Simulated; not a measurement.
# Zn-Ag-Ag-Zn stack of (111) layers: phonon-mediated transition temperature

Wanted: λ, ω_log and Tc of Zn-Ag-Ag-Zn stack of (111) layers. The cell shown first is a relaxed one, from steps not shown here.

Program: an electronic-structure code. Level of theory: DFT PBEsol, scalar-relativistic, plane waves, PAW; PAW set soft_1. Results are calculated unless marked as measured.

**1. The cell after earlier relaxation steps**

The cell holds 4 atoms: 2 Zn and 2 Ag. Cell: a = 2.729 Å, b = 2.729 Å, c = 37.968 Å, α = 90.0°, β = 90.0°, γ = 120.0°. Vacuum lies along c.

**2. Coupling and resistivity: q 3×3×1, k 9×9×1, scattering 18×18×1**

The run that gives the couplings also evaluates McMillan's and Allen and Dynes's formulas and, where asked, the Eliashberg equations, over a range of μ*.

The input, input.yaml:

```yaml
crystal:
  lattice:
    - [2.7291658354, -2.7242e-06, 0.0]
    - [-1.3645805585, 2.3635283067, 0.0]
    - [0.0, 0.0, 37.9681770654]
  atoms:
    - { symbol: Zn, position: [0.0, 0.0, 0.1430079887] }
    - { symbol: Ag, position: [0.3333333333, 0.6666666667, 0.2054453083] }
    - { symbol: Ag, position: [0.6666666667, 0.3333333333, 0.2708506689] }
    - { symbol: Zn, position: [0.0, 0.0, 0.3332879885] }
  periodic: [true, true, false]
kpoints:
  mp_grid: { grid: [9, 9, 1] }
hamiltonian:
  xc: pbesol
  pseudopotentials: { kind: paw, paw: { folder: soft_1 }, xc_functional: pbe }
scf:
  occupations: { method: methfessel_paxton, width: 0.2 }
output:
  eigenvalues: true
phonons:
  method: dfpt
  qmesh: [3, 3, 1]
  temperatures: { t_max: 1000, t_step: 50 }
  qpath:
    path:
      - [0.0, 0.0, 0.0]
      - [0.5, 0.0, 0.0]
      - [0.33333333, 0.33333333, 0.0]
      - [0.0, 0.0, 0.0]
    npoints: 10
  electrical_resistivity:
    mesh: [18, 18, 1]
    temperatures: [20.0, 50.0, 77.0, 100.0, 150.0, 200.0, 300.0, 400.0, 600.0, 800.0]
  superconductivity: { mesh: [18, 18, 1] }
```

Started as:

```console
$ dft run input.yaml --threads 4 --pin off --max-ram 12288MiB --backend cpu --events-out ev --progress --plain --runs-dir out
```

Numbers of over 12 decimals in the logs are rounded to 6 here.

Log:

```text
Warning: crystal.symmetry: narrowed to the stabiliser of the run's FFT grids — unitary ops 12 → 6. A phonons.method: dfpt run fills in the rows of the dynamical matrix that it does not solve by its symmetry operations, which is exact only for operations that map its FFT grids onto themselves: filled in by any other, the frequencies could depend on the order in which like atoms are typed, or, by more than the grids' own error, on where the crystal sits among the grids' points. Excluded: 6 operations. The run can therefore solve more perturbations, solve them on more k-points, or both, and cost more. [rest of the remark cut]
Engine: dft, aarch64-unknown-linux-gnu
Pseudopotentials: kind: paw
Pseudopotential: Zn, paw, valence charge 12, recommended cutoff 420 eV (normal), soft_1/Zn.paw
Pseudopotential: Ag, paw, valence charge 19, recommended cutoff 420 eV (normal), soft_1/Ag.paw
Functional definition: PBEsol
  exchange = pbesol_x
  correlation = pbesol_c
Crystal: 4 atoms, lattice volume = 244.912 Å³
Basis set: ecut = 420 eV, 4825 PW (Γ), exchange–correlation on 40×40×512 points (8 copies of the dense FFT grid, shifted against one another)
Bands: 38, of which v1, the nominal top of the filled ones, is band 31 counted from 1 (30 counted from 0)
Symmetry: 12 space group operations
k-points: 12 of 81 (irreducible under 6 space group operations, time reversal used)
Non-local potential: Zn, projectors of the file, l = 0: 2, l = 1: 2, l = 2: 3, l = 3: 1
Non-local potential: Ag, projectors of the file, l = 0: 3, l = 1: 2, l = 2: 2, l = 3: 1
PAW form: soft (Blöchl's): semilocal exchange-correlation on the pseudo side does not see the compensation charge
PAW frozen core: Zn, regenerated for the run's functional, and the local potential with it (the file was generated under x = pbe(κ = 0.804, μ = 0.219515), c = pbe(β = 0.066725))
PAW frozen core: Ag, regenerated for the run's functional, and the local potential with it (the file was generated under x = pbe(κ = 0.804, μ = 0.219515), c = pbe(β = 0.066725))
PAW one-centre angular grid: Zn, 590 points (default); XC on 64 Gauss nodes
PAW one-centre angular grid: Ag, 590 points (default); XC on 64 Gauss nodes
Initial density: superposition of atomic densities (neutral atoms: chi_scale 0, normalization atom)
Initial wavefunctions: pseudopotential atomic-orbital guess
Functional: x = pbesol(κ = 0.804, μ = 0.123457), c = pbesol(β = 0.046)
SCF iter   1: F=—  HF=-21606.530282 eV  |F-HF|=—  |Δ(HF+E_count)|=         —  Δρ=3.66e-2  dr2=3.30e0  ethr=3.10e-3  ⟨swp⟩=17.2  Hψ=3758  notcnv=0
preconditioner: auto → LDOS  [metal: Δε(μ)=0.119 eV  Ē_g=9.711 eV  σ=0.200 eV  W_gap=0.47  n_scr=26 (ndim 8)  ℏωp=16.1 eV  f_vac=0.711  D(μ)=3.02/eV (n_scr^D=18)  β→1.0]
SCF iter   2: F=—  HF=-21607.027925 eV  |F-HF|=—  |Δ(HF+E_count)|=   4.98e-1  S|Δr|=    0.00e0  Δρ=4.85e-2  dr2=4.93e0  ethr=3.10e-3  ⟨swp⟩=3.7  Hψ=1248  notcnv=0  defer=25
SCF iter   3: F=—  HF=-21605.589296 eV  |F-HF|=—  |Δ(HF+E_count)|=    1.44e0  S|Δr|=    0.00e0  Δρ=8.50e-3  dr2=1.51e-1  ethr=3.10e-3  ⟨swp⟩=3.3  Hψ=1217  notcnv=0  defer=25
SCF iter   4: F=—  HF=-21605.609269 eV  |F-HF|=—  |Δ(HF+E_count)|=   2.00e-2  S|Δr|=    0.00e0  Δρ=6.44e-3  dr2=7.35e-2  ethr=2.44e-4  ⟨swp⟩=2.7  Hψ=1071  notcnv=0  defer=25
SCF iter   5: F=—  HF=-21605.591616 eV  |F-HF|=—  |Δ(HF+E_count)|=   1.77e-2  S|Δr|=    0.00e0  Δρ=1.19e-3  dr2=5.42e-3  ethr=1.19e-4  ⟨swp⟩=3.0  Hψ=910  notcnv=0  defer=26
SCF iter   6: F=—  HF=-21605.592435 eV  |F-HF|=—  |Δ(HF+E_count)|=   8.20e-4  S|Δr|=    0.00e0  Δρ=1.07e-3  dr2=2.43e-3  ethr=8.75e-6  ⟨swp⟩=3.5  Hψ=1209  notcnv=0  defer=26
SCF iter   7: F=—  HF=-21605.591900 eV  |F-HF|=—  |Δ(HF+E_count)|=   5.35e-4  S|Δr|=    0.00e0  Δρ=2.03e-4  dr2=1.49e-4  ethr=3.92e-6  ⟨swp⟩=2.9  Hψ=848  notcnv=0  defer=26
SCF iter   8: F=—  HF=-21605.591911 eV  |F-HF|=—  |Δ(HF+E_count)|=   1.04e-5  S|Δr|=    0.00e0  Δρ=1.51e-4  dr2=4.01e-5  ethr=2.40e-7  ⟨swp⟩=3.1  Hψ=1035  notcnv=0  defer=26
SCF iter   9: F=—  HF=-21605.591898 eV  |F-HF|=—  |Δ(HF+E_count)|=   1.29e-5  S|Δr|=    0.00e0  Δρ=4.05e-5  dr2=2.10e-6  ethr=6.47e-8  ⟨swp⟩=3.6  Hψ=1029  notcnv=0  defer=26
SCF iter  10: F=—  HF=-21605.591995 eV  |F-HF|=—  |Δ(HF+E_count)|=   9.73e-5  S|Δr|=    0.00e0  Δρ=7.83e-6  dr2=1.29e-7  ethr=3.38e-9  ⟨swp⟩=3.2  Hψ=1015  notcnv=0  defer=26
[...]
SCF 1 converged in 16 iterations: F = -21605.591995 eV  dr2 = 1.39e-12
  greatest PAW one-centre occupation: 1.001 electrons in one spin orbital (limit 2), on the Ag atom at site 2 (counted from 0), in its partial waves of l = 0
phonons: the bands overlap, so this run is a metal and interpolates without the dipole-dipole term. If the crystal is really an insulator or semiconductor, its LO-TO splitting is missing
NSCF: frozen V_eff on 12 k-points
WARN: eigensolver did not converge (k=6): 1 band(s) unlocked after 2 eigensolves, warm-restarted (20 sweeps on the last) at ethr=3.18e-12 eV (storage-precision floor; scheduled 1.00e-12 eV) (lowest unlocked band 37, counted from 0; max residual 2.30e-5 eV among the unlocked bands, 2.30e-5 eV over every band; other slots of this pass that fall short are told together in one closing line; warning suppressed until the next SCF loop or pass starts)
WARN: eigensolver did not converge in 2 slots of this pass, the one above among them; of largest residual over every band (k=7): 1 band(s) unlocked (lowest unlocked band 37, counted from 0; max residual 1.71e-3 eV among the unlocked bands, 1.71e-3 eV over every band); of lowest unlocked band (k=6): band 37
NSCF: frozen V_eff on 41 k-points
DFPT response loops at q = (0, 0, 0) (fractional): preconditioner auto → none (partly filled bands, converged f_vac=0.710); β = 0.50; Broyden in place of MSR1
NSCF: frozen V_eff on 162 k-points
DFPT response loops at q = (0, 0.333333, 0) (fractional): mixed as the last ones told, above
NSCF: frozen V_eff on 162 k-points
DFPT response loops at q = (0.333333, 0.333333, 0) (fractional): mixed as the last ones told, above
k-points: 12 of 81
[...]
SCF iter   7: F=—  HF=-21605.591900 eV  |F-HF|=—  |Δ(HF+E_count)|=   5.35e-4  S|Δr|=    0.00e0  Δρ=2.03e-4  dr2=1.49e-4  ethr=3.92e-6  ⟨swp⟩=2.9  Hψ=848  notcnv=0  defer=26
SCF iter   8: F=—  HF=-21605.591911 eV  |F-HF|=—  |Δ(HF+E_count)|=   1.04e-5  S|Δr|=    0.00e0  Δρ=1.51e-4  dr2=4.01e-5  ethr=2.40e-7  ⟨swp⟩=3.1  Hψ=1035  notcnv=0  defer=26
SCF iter   9: F=—  HF=-21605.591898 eV  |F-HF|=—  |Δ(HF+E_count)|=   1.29e-5  S|Δr|=    0.00e0  Δρ=4.05e-5  dr2=2.10e-6  ethr=6.47e-8  ⟨swp⟩=3.6  Hψ=1029  notcnv=0  defer=26
[...]
100.00      6.3338e0              no      6.3338e0      6.3338e0      0.0000e0        6.6122e0          8.3501e0
    150.00      1.0491e1              no      1.0491e1      1.0491e1      0.0000e0        1.0972e1          1.3663e1
    200.00      1.4651e1              no      1.4651e1      1.4651e1      0.0000e0        1.5337e1          1.8953e1
    300.00      2.2899e1              no      2.2899e1      2.2899e1      0.0000e0        2.3940e1          2.9412e1
    400.00      3.1100e1              no      3.1100e1      3.1100e1      0.0000e0        3.2457e1          3.9768e1
    600.00      4.7604e1              no      4.7604e1      4.7604e1      0.0000e0        4.9480e1          6.0445e1
    800.00      6.3922e1              no      6.3922e1      6.3922e1      0.0000e0        6.6415e1          8.0736e1
  sheet resistance at 20 K: 0.5994 Ω
  mean free path at 20 K (of a tensor half of its trace): 1427 nm by what each carries, 1125 by the Fermi surface alone
  sheet resistance at 50 K: 5.740 Ω
  mean free path at 50 K (of a tensor half of its trace): 137 nm by what each carries, 118 by the Fermi surface alone
  Hall coefficient in a weak field at 50 K (along the normal): (none: it, or that of a finer mesh, parts from a neighbouring mesh's by over half of the finer one's) (as a tensor it moves by 73.6 % between the two finest meshes); by each state's relaxation time: 1.455e-10 m³/C; by a constant relaxation time: 7.301e-11 m³/C
  sheet resistance at 77 K: 11.63 Ω
  mean free path at 77 K (of a tensor half of its trace): 66.0 nm by what each carries, 58.0 by the Fermi surface alone
  Hall coefficient in a weak field at 77 K (along the normal): (none: it, or that of a finer mesh, parts from a neighbouring mesh's by over half of the finer one's) (as a tensor it moves by 67.5 % between the two finest meshes); by each state's relaxation time: 1.311e-10 m³/C; by a constant relaxation time: 7.254e-11 m³/C
  sheet resistance at 100 K: 16.68 Ω
  mean free path at 100 K (of a tensor half of its trace): 45.7 nm by what each carries, 40.4 by the Fermi surface alone
  Hall coefficient in a weak field at 100 K (along the normal): (none: it, or that of a finer mesh, parts from a neighbouring mesh's by over half of the finer one's) (as a tensor it moves by 63.6 % between the two finest meshes); by each state's relaxation time: 1.237e-10 m³/C; by a constant relaxation time: 7.207e-11 m³/C
  sheet resistance at 150 K: 27.63 Ω
  mean free path at 150 K (of a tensor half of its trace): 27.6 nm by what each carries, 24.4 by the Fermi surface alone
  Hall coefficient in a weak field at 150 K (along the normal): (none: it, or that of a finer mesh, parts from a neighbouring mesh's by over half of the finer one's) (as a tensor it moves by 59.8 % between the two finest meshes); by each state's relaxation time: 1.160e-10 m³/C; by a constant relaxation time: 7.129e-11 m³/C
  sheet resistance at 200 K: 38.59 Ω
  mean free path at 200 K (of a tensor half of its trace): 19.8 nm by what each carries, 17.5 by the Fermi surface alone
  Hall coefficient in a weak field at 200 K (along the normal): (none: it, or that of a finer mesh, parts from a neighbouring mesh's by over half of the finer one's) (as a tensor it moves by 58.6 % between the two finest meshes); by each state's relaxation time: 1.125e-10 m³/C; by a constant relaxation time: 7.060e-11 m³/C
  sheet resistance at 300 K: 60.31 Ω
  mean free path at 300 K (of a tensor half of its trace): 12.7 nm by what each carries, 11.2 by the Fermi surface alone
  Hall coefficient in a weak field at 300 K (along the normal): (none: it, or that of a finer mesh, parts from a neighbouring mesh's by over half of the finer one's) (as a tensor it moves by 59.3 % between the two finest meshes); by each state's relaxation time: 1.083e-10 m³/C; by a constant relaxation time: 6.881e-11 m³/C
  sheet resistance at 400 K: 81.91 Ω
  mean free path at 400 K (of a tensor half of its trace): 9.41 nm by what each carries, 8.23 by the Fermi surface alone
  sheet resistance at 600 K: 125.4 Ω
  mean free path at 600 K (of a tensor half of its trace): 6.17 nm by what each carries, 5.38 by the Fermi surface alone
  sheet resistance at 800 K: 168.4 Ω
  mean free path at 800 K (of a tensor half of its trace): 4.61 nm by what each carries, 4.01 by the Fermi surface alone
  the resistivity times a path that all electrons share, by the Fermi surface of the deck's mesh alone (half of the trace): 2.561e-15 Ω·m²
  not converged in the mesh (λ; λ_tr; the resistivity at 20 K by 36.18 %; the resistivity at 50 K by 40.49 %; the resistivity at 77 K by 41.66 %; the resistivity at 100 K by 40.86 %; the resistivity at 150 K by 37.84 %; the resistivity at 200 K by 35.08 %; the resistivity at 300 K by 31.63 %; the resistivity at 400 K by 29.37 %; the resistivity at 600 K by 25.70 %; the resistivity at 800 K by 23.26 %): between neighb [...]
  vibrations of 9 cells: unjudged by the run; compare a larger repeat
  the changes of the potential over all sites missed a rigid shift's by 0.09 % (the site terms' by 0.03 %)
  at the force constants' own smearing the fine mesh and the k-points of their solves give squared frequencies that differ by 50.2 % of the larger at the most, at (0.3333, 0.3333, 0)
--- Superconductivity: potentials and phonons of a 3×3×1 supercell ---
           mesh         λ    ħω_log (meV)  μ* declared at (meV)
        18×18×1    0.5137           7.381               10.456
          9×9×1    0.6763           7.948               10.646
  λ by the species' shares of the modes' patterns: Zn 0.2993, Ag 0.2144
  with the Fermi level up to 28.0 meV (the hardest mode) off, states and modes as they are: density of states 0.6016 to 0.6107 /eV of one spin and cell, λ 0.5112 to 0.5145
  transition temperature on the deck's mesh (K), isotropic and anisotropic, restricted to the Fermi surface (FSR) and over the full bandwidth (FBW), and the last with the density of states resolved in a narrower window:
        μ*   McMillan   Allen–Dynes      iso. FSR      iso. FBW    aniso. FSR    aniso. FBW  narrow window
      0.08      1.509         1.552         1.352         1.344         1.446         1.442          1.442
      0.10      1.156         1.186         0.989         0.985         1.073         1.071          1.071
      0.12      0.852         0.871         0.695         0.696         0.770         0.771          0.770
      0.13      0.718         0.734         0.573         0.576         0.642         0.645          0.644
      0.14      0.597         0.610         0.467         0.471         0.530         0.534          0.533
      0.16      0.394         0.401         0.296         0.303         0.348         0.354          0.353
      0.20      0.131         0.134    none_found         0.103         0.125         0.132          0.131
  none_found: no transition down to 0.1 K
  isotope coefficients −∂ln Tc/∂ln M under μ* = 0.13, the force constants as they are, of the isotropic transitions restricted to the Fermi surface and over the full bandwidth: Zn 0.181 and 0.177, Ag 0.151 and 0.149
  gaps at the Fermi level over the full bandwidth under μ* = 0.1, 0.268 K: 0.105 to 0.251 meV
  gaps at the Fermi level over the full bandwidth under μ* = 0.13, 0.161 K: 0.059 to 0.166 meV
  gaps at the Fermi level over the full bandwidth under μ* = 0.16, 0.089 K: 0.030 to 0.102 meV
  not converged in the mesh (λ, the transition temperature): between neighbouring meshes, the two finest first, λ moves by 31.65 % and the anisotropic transition temperature over the full bandwidth at μ* = 0.13 by 223.15 %; converged means that the two finest part by at most 2.00 % and 5.00 %
  vibrations of 9 cells: unjudged by the run; compare a larger repeat
  the changes of the potential over all sites missed a rigid shift's by 0.09 % (the site terms' by 0.03 %)
  at the force constants' own smearing the fine mesh and the k-points of their solves give squared frequencies that differ by 50.2 % of the larger at the most, at (0.3333, 0.3333, 0)
[key lines of the parts left out:]
SCF converged after 16 iterations
Free energy (F): -21605.591995 eV
Fermi energy:    -4.761518 eV
```

It took 9.5 min on 4 threads of Arm Neoverse V1, shared host; peak memory 3 GiB.

In the SCF lines HF is the Harris–Foulkes energy and dr2 the Hartree energy of the density residual, in eV; the loop may stop once dr2 is under the threshold and the program's other checks hold. Hψ counts applications of the Hamiltonian.

This step gave:

```yaml
metallic_on_mesh: yes
gap_on_the_k_mesh: 0 eV
zero_point_energy: 0.07885 eV/cell
share_of_imaginary_modes_in_the_plain_interpolation_between_solved_wavevectors: 0
highest_frequency_solved_or_plainly_interpolated: 224.2 cm⁻¹
cell_height: 37.97 Å
sheet_resistance_300k: 60.31 Ω/square, mean in the plane
resistivity_at_300_k: 22.9 μΩ cm, mean of the axes, of the whole cell with its vacuum
coupling_constant_lambda: 0.5137
density_of_states_at_the_fermi_level: 0.6072 states/eV a spin and cell
log_mean_phonon_energy_omega_log: 7.381 meV
transport_coupling_constant_lambda_tr: 0.3845, 0.3845, 0 (xx, yy, zz)
drude_plasma_energy: 4.583, 4.583, 0 eV (xx, yy, zz), of the whole cell with its vacuum
second_moment_phonon_energy_omega: 10.46 meV
```

An empty cell: under 1 mK by a formula, or no transition down to the floor of the Eliashberg search. Transition temperatures:

```tsv
μ*	McMillan Tc (K)	Allen–Dynes Tc (K)	isotropic Fermi-surface Tc (K)	isotropic full bandwidth Tc (K)	anisotropic Fermi-surface Tc (K)	anisotropic full bandwidth Tc (K)	anisotropic narrow window Tc (K)
0.08	1.51	1.55	1.35	1.34	1.45	1.44	1.44
0.1	1.16	1.19	0.989	0.985	1.07	1.07	1.07
0.12	0.852	0.871	0.695	0.696	0.77	0.771	0.77
0.13	0.718	0.734	0.573	0.576	0.642	0.645	0.644
0.14	0.597	0.61	0.467	0.471	0.53	0.534	0.533
0.16	0.394	0.401	0.296	0.303	0.348	0.354	0.353
0.2	0.131	0.134	-	0.103	0.125	0.132	0.131
```

(Continued in part 2 of 2.)

[Logs are printed without paths, hosts, clocks, repeated set-up lines and the standing remarks that a program may print on its own settings, such as how far it seeks lower states.]

[Hosts, paths, dates, database ids (printed as entryN), source tags and the programs' standing remarks are cut or masked in the printed files.]
